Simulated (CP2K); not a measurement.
# Near-edge X-ray absorption of benzene by TDDFT, part 2 of 2

Aim: the absorption lines of gas-phase benzene (C K edge), atom by atom, and how they depend on functional, basis and the core-level correction.

CP2K 2026.2; core excitations of benzene by linear-response TDDFT with core-valence separation.

So far. Step 4 (GW2X correction, C K edge): Against PBEh(45%) in aug-cc-pVDZ, the leading line moves by +5.79 eV, to 287.20 eV. Step 5 (Another functional, C K edge): Against PBEh(45%) in aug-cc-pVDZ, the leading line moves by -5.60 eV, to 275.81 eV; the strength of C1's goes from 0.0524 to 0.0393. The next line of C1 over the strength cut lies 1.78 eV higher, against 2.78.

## (6) Another basis, C K edge

Level of this step: core excitations by linear-response TDDFT with core-valence separation, all-electron GAPW, PBEh(45%) (CP2K).

Changed: basis from aug-cc-pVDZ to 6-31G*.

run.inp reads:

```
&GLOBAL
  PROJECT mol
  RUN_TYPE ENERGY
  PRINT_LEVEL LOW
  PREFERRED_DIAG_LIBRARY SCALAPACK
&END GLOBAL
&FORCE_EVAL
  &DFT
    BASIS_SET_FILE_NAME EMSL_BASIS_SETS
    POTENTIAL_FILE_NAME POTENTIAL
    AUTO_BASIS RI_XAS MEDIUM
    CHARGE 0
    &MGRID
      CUTOFF 300
      REL_CUTOFF 50
      NGRIDS 5
    &END MGRID
    &QS
      METHOD GAPW
    &END QS
    &POISSON
      PERIODIC NONE
      PSOLVER WAVELET
    &END POISSON
    &SCF
      SCF_GUESS ATOMIC
      EPS_SCF 1.0E-07
      MAX_SCF 60
    &END SCF
    &XC
      &XC_FUNCTIONAL
        &HYB_GGA_XC_PBEH
          _BETA 0.45
        &END HYB_GGA_XC_PBEH
      &END XC_FUNCTIONAL
      &HF
        FRACTION 0.45
        &MEMORY
          MAX_MEMORY 6000
        &END MEMORY
      &END HF
    &END XC
    &XAS_TDP
      &DONOR_STATES
        DEFINE_EXCITED BY_INDEX
        ATOM_LIST 1
        STATE_TYPES 1s
        N_SEARCH 6
        LOCALIZE
      &END DONOR_STATES
      TAMM_DANCOFF T
      N_EXCITED 30
      GRID C 150 200
      &KERNEL
        RI_REGION 3
        &XC_FUNCTIONAL
          &HYB_GGA_XC_PBEH
            _BETA 0.45
          &END HYB_GGA_XC_PBEH
        &END XC_FUNCTIONAL
        &EXACT_EXCHANGE
          FRACTION 0.45
        &END EXACT_EXCHANGE
      &END KERNEL
    &END XAS_TDP
    &LOCALIZE
    &END LOCALIZE
  &END DFT
  &SUBSYS
    &CELL
      ABC 13 13 13
      PERIODIC NONE
    &END CELL
    &TOPOLOGY
      &CENTER_COORDINATES
      &END CENTER_COORDINATES
    &END TOPOLOGY
    &COORD
      C    -0.799902    1.146677    0.033842
      C    -1.392089   -0.117190   -0.057621
      C    -0.592474   -1.264165   -0.091167
      C     0.799902   -1.146677   -0.033842
      C     1.392089    0.117190    0.057621
      C     0.592474    1.264165    0.091167
      H    -1.423853    2.040434    0.059365
      H    -2.477674   -0.207982   -0.103113
      H    -1.054499   -2.249111   -0.162609
      H     1.423853   -2.040434   -0.059365
      H     2.477674    0.207982    0.103113
      H     1.054499    2.249111    0.162609
    &END COORD
    &KIND C
      BASIS_SET 6-31G*
      POTENTIAL ALL
    &END KIND
    &KIND H
      BASIS_SET 6-31G*
      POTENTIAL ALL
    &END KIND
  &END SUBSYS
&END FORCE_EVAL
```

Launch:

```bash
OMP_NUM_THREADS=4 cp2k.psmp -i run.inp -o run.out
```

Numbers of over 12 decimals in the logs are rounded to 6 here.

Log:

```text
 [... SCF ...]
 Total energy:                                              -231.986596
 [...]
  # Start of calculations for donor state of type 1s for atom   1 of kind C
    The following localized MO(s) have been associated with the donor state(s)
    based on the overlap with the components of a minimal STO basis:
                                             Spin   MO index     overlap(sum)
                                                1          1          0.99724
    The next best overlap for spin 1 is 0.00000 for MO with index    1
    Mulliken population analysis retricted to the associated MO(s) yields:
                                                  Spin  MO index     charge
                                                     1         1      0.998
    Calculations done:
    First singlet XAS excitation energy (eV):                281.482377
  !===========================================================================!
  !     End of TDDFPT driven X-rays absorption spectroscopy calculations      !
  !===========================================================================!
 ENERGY| Total FORCE_EVAL ( QS ) energy [hartree]           -231.986596
```

Wall time 20 s (4 threads of Arm Neoverse V2, shared host); peak memory 1.4 GiB; 44 s of CPU time.

Against PBEh(45%) in aug-cc-pVDZ, the leading line moves by +0.07 eV, to 281.48 eV. The next line of C1 over the strength cut lies 4.04 eV higher, against 2.78.

```tsv
atom	energy (eV)	states	strength, one atom
C1 (bonded to 2 C and H), 6 alike	281.48	1	0.0517
	285.52	1	0.0250
	287.91	1	0.0079
	288.21	1	0.0090
```

## (7) Full TDDFT, C K edge

Changed: the Tamm–Dancoff approximation dropped. The orbitals of the earlier run with this functional and basis are copied in, so most of the SCF is skipped.

run.inp reads:

```
&GLOBAL
  PROJECT mol
  RUN_TYPE ENERGY
  PRINT_LEVEL LOW
  PREFERRED_DIAG_LIBRARY SCALAPACK
&END GLOBAL
&FORCE_EVAL
  &DFT
    BASIS_SET_FILE_NAME EMSL_BASIS_SETS
    POTENTIAL_FILE_NAME POTENTIAL
    AUTO_BASIS RI_XAS MEDIUM
    CHARGE 0
    &MGRID
      CUTOFF 300
      REL_CUTOFF 50
      NGRIDS 5
    &END MGRID
    &QS
      METHOD GAPW
    &END QS
    &POISSON
      PERIODIC NONE
      PSOLVER WAVELET
    &END POISSON
    &SCF
      SCF_GUESS RESTART
      EPS_SCF 1.0E-07
      MAX_SCF 60
    &END SCF
    &XC
      &XC_FUNCTIONAL
        &HYB_GGA_XC_PBEH
          _BETA 0.45
        &END HYB_GGA_XC_PBEH
      &END XC_FUNCTIONAL
      &HF
        FRACTION 0.45
        &MEMORY
          MAX_MEMORY 6000
        &END MEMORY
      &END HF
    &END XC
    &XAS_TDP
      &DONOR_STATES
        DEFINE_EXCITED BY_INDEX
        ATOM_LIST 1
        STATE_TYPES 1s
        N_SEARCH 6
        LOCALIZE
      &END DONOR_STATES
      TAMM_DANCOFF F
      N_EXCITED 30
      GRID C 150 200
      &KERNEL
        RI_REGION 3
        &XC_FUNCTIONAL
          &HYB_GGA_XC_PBEH
            _BETA 0.45
          &END HYB_GGA_XC_PBEH
        &END XC_FUNCTIONAL
        &EXACT_EXCHANGE
          FRACTION 0.45
        &END EXACT_EXCHANGE
      &END KERNEL
    &END XAS_TDP
    &LOCALIZE
    &END LOCALIZE
  &END DFT
  &SUBSYS
    &CELL
      ABC 13 13 13
      PERIODIC NONE
    &END CELL
    &TOPOLOGY
      &CENTER_COORDINATES
      &END CENTER_COORDINATES
    &END TOPOLOGY
    &COORD
      C    -0.799902    1.146677    0.033842
      C    -1.392089   -0.117190   -0.057621
      C    -0.592474   -1.264165   -0.091167
      C     0.799902   -1.146677   -0.033842
      C     1.392089    0.117190    0.057621
      C     0.592474    1.264165    0.091167
      H    -1.423853    2.040434    0.059365
      H    -2.477674   -0.207982   -0.103113
      H    -1.054499   -2.249111   -0.162609
      H     1.423853   -2.040434   -0.059365
      H     2.477674    0.207982    0.103113
      H     1.054499    2.249111    0.162609
    &END COORD
    &KIND C
      BASIS_SET aug-cc-pVDZ
      POTENTIAL ALL
    &END KIND
    &KIND H
      BASIS_SET aug-cc-pVDZ
      POTENTIAL ALL
    &END KIND
  &END SUBSYS
&END FORCE_EVAL
```

Log:

```text
 [... SCF ...]
 Total energy:                                              -232.016951
 [...]
  # Start of calculations for donor state of type 1s for atom   1 of kind C
    The following localized MO(s) have been associated with the donor state(s)
    based on the overlap with the components of a minimal STO basis:
                                             Spin   MO index     overlap(sum)
                                                1          1          0.97775
    The next best overlap for spin 1 is 0.00000 for MO with index    1
    Mulliken population analysis retricted to the associated MO(s) yields:
                                                  Spin  MO index     charge
                                                     1         1      0.976
    Calculations done:
    First singlet XAS excitation energy (eV):                281.413385
  !===========================================================================!
  !     End of TDDFPT driven X-rays absorption spectroscopy calculations      !
  !===========================================================================!
 ENERGY| Total FORCE_EVAL ( QS ) energy [hartree]           -232.016951
```

The job ended after 13 s (4 threads; peak memory 2.1 GiB; 38 s of CPU time).

Against PBEh(45%) in aug-cc-pVDZ, the leading lines stay where they were.

## (8) Another input, C K edge

In this try the input is made faulty on purpose, to show what that does.

run.inp reads:

```
&GLOBAL
  PROJECT mol
  RUN_TYPE ENERGY
  PRINT_LEVEL LOW
  PREFERRED_DIAG_LIBRARY SCALAPACK
&END GLOBAL
&FORCE_EVAL
  &DFT
    BASIS_SET_FILE_NAME EMSL_BASIS_SETS
    POTENTIAL_FILE_NAME POTENTIAL
    AUTO_BASIS RI_XAS MEDIUM
    CHARGE 0
    &MGRID
      CUTOFF 300
      REL_CUTOFF 50
      NGRIDS 5
    &END MGRID
    &QS
      METHOD GAPW
    &END QS
    &POISSON
      PERIODIC NONE
      PSOLVER WAVELET
    &END POISSON
    &SCF
      SCF_GUESS RESTART
      EPS_SCF 1.0E-07
      MAX_SCF 60
    &END SCF
    &XC
      &XC_FUNCTIONAL
        &HYB_GGA_XC_PBEH
          _BETA 0.45
        &END HYB_GGA_XC_PBEH
      &END XC_FUNCTIONAL
      &HF
        FRACTION 0.45
        &MEMORY
          MAX_MEMORY 6000
        &END MEMORY
      &END HF
    &END XC
    &XAS_TDP
      &DONOR_STATES
        DEFINE_EXCITED BY_INDEX
        ATOM_LIST 1
        STATE_TYPES 1s
        N_SEARCH 6
        LOCALIZE
      &END DONOR_STATES
      TAMM_DANCOFF T
      N_EXCITED 2
      GRID C 150 200
      &KERNEL
        RI_REGION 3
        &XC_FUNCTIONAL
          &HYB_GGA_XC_PBEH
            _BETA 0.45
          &END HYB_GGA_XC_PBEH
        &END XC_FUNCTIONAL
        &EXACT_EXCHANGE
          FRACTION 0.45
        &END EXACT_EXCHANGE
      &END KERNEL
    &END XAS_TDP
    &LOCALIZE
    &END LOCALIZE
  &END DFT
  &SUBSYS
    &CELL
      ABC 13 13 13
      PERIODIC NONE
    &END CELL
    &TOPOLOGY
      &CENTER_COORDINATES
      &END CENTER_COORDINATES
    &END TOPOLOGY
    &COORD
      C    -0.799902    1.146677    0.033842
      C    -1.392089   -0.117190   -0.057621
      C    -0.592474   -1.264165   -0.091167
      C     0.799902   -1.146677   -0.033842
      C     1.392089    0.117190    0.057621
      C     0.592474    1.264165    0.091167
      H    -1.423853    2.040434    0.059365
      H    -2.477674   -0.207982   -0.103113
      H    -1.054499   -2.249111   -0.162609
      H     1.423853   -2.040434   -0.059365
      H     2.477674    0.207982    0.103113
      H     1.054499    2.249111    0.162609
    &END COORD
    &KIND C
      BASIS_SET aug-cc-pVDZ
      POTENTIAL ALL
    &END KIND
    &KIND H
      BASIS_SET aug-cc-pVDZ
      POTENTIAL ALL
    &END KIND
  &END SUBSYS
&END FORCE_EVAL
```

Log:

```text
 [... SCF ...]
 Total energy:                                              -232.016951
 [...]
  # Start of calculations for donor state of type 1s for atom   1 of kind C
    The following localized MO(s) have been associated with the donor state(s)
    based on the overlap with the components of a minimal STO basis:
                                             Spin   MO index     overlap(sum)
                                                1          1          0.97775
    The next best overlap for spin 1 is 0.00000 for MO with index    1
    Mulliken population analysis retricted to the associated MO(s) yields:
                                                  Spin  MO index     charge
                                                     1         1      0.976
    Calculations done:
    First singlet XAS excitation energy (eV):                281.414104
  !===========================================================================!
  !     End of TDDFPT driven X-rays absorption spectroscopy calculations      !
  !===========================================================================!
 ENERGY| Total FORCE_EVAL ( QS ) energy [hartree]           -232.016951
```

It took 13 s on 4 threads; peak memory 2.1 GiB; 38 s of CPU time.

The input has a fault: far too few excited states. Against PBEh(45%) in aug-cc-pVDZ, the leading lines stay where they were.

```tsv
atom	energy (eV)	states	strength, one atom
C1 (bonded to 2 C and H), 6 alike	281.41	1	0.0524
```

## (9) The C K edge level by level

```tsv
level	exact exchange (%)	C1 (eV)
PBE0	25	275.81
PBEh(45%)	45	281.41
PBEh(45%) + GW2X	45	287.20
```

Leading lines.

## (10) Summary of results

```
C 1s ionisation energy, PBEh(45%) + GW2X  : C1 291.87 eV
C K edge, leading lines, PBEh(45%) + GW2X : C1 287.20 eV
```

In words: At the C K edge the leading line of C1 moves from 275.8 eV (PBE0) to 281.4 eV (PBEh(45%)); with GW2X it lies at 287.2 eV (PBEh(45%)). Lines are vertical, at one geometry, with no vibrational structure. GW2X ionisation energies and lines can be off by 1 to 2 eV either way, and a good line position may hide errors that cancel. These values hold no scalar relativity, about 0.1 eV for C 1s. Rydberg lines, and the discretised continuum above threshold, depend on the basis and the box.

[Banner, clock and machine lines of the logs are left out without a mark of their own.]

[Logs are printed without paths, hosts, clocks, repeated set-up lines and the standing remarks that a program may print on its own settings, such as how far it seeks lower states.]

[Hosts, paths, dates, database ids (printed as entryN), source tags and the programs' standing remarks are cut or masked in the printed files.]
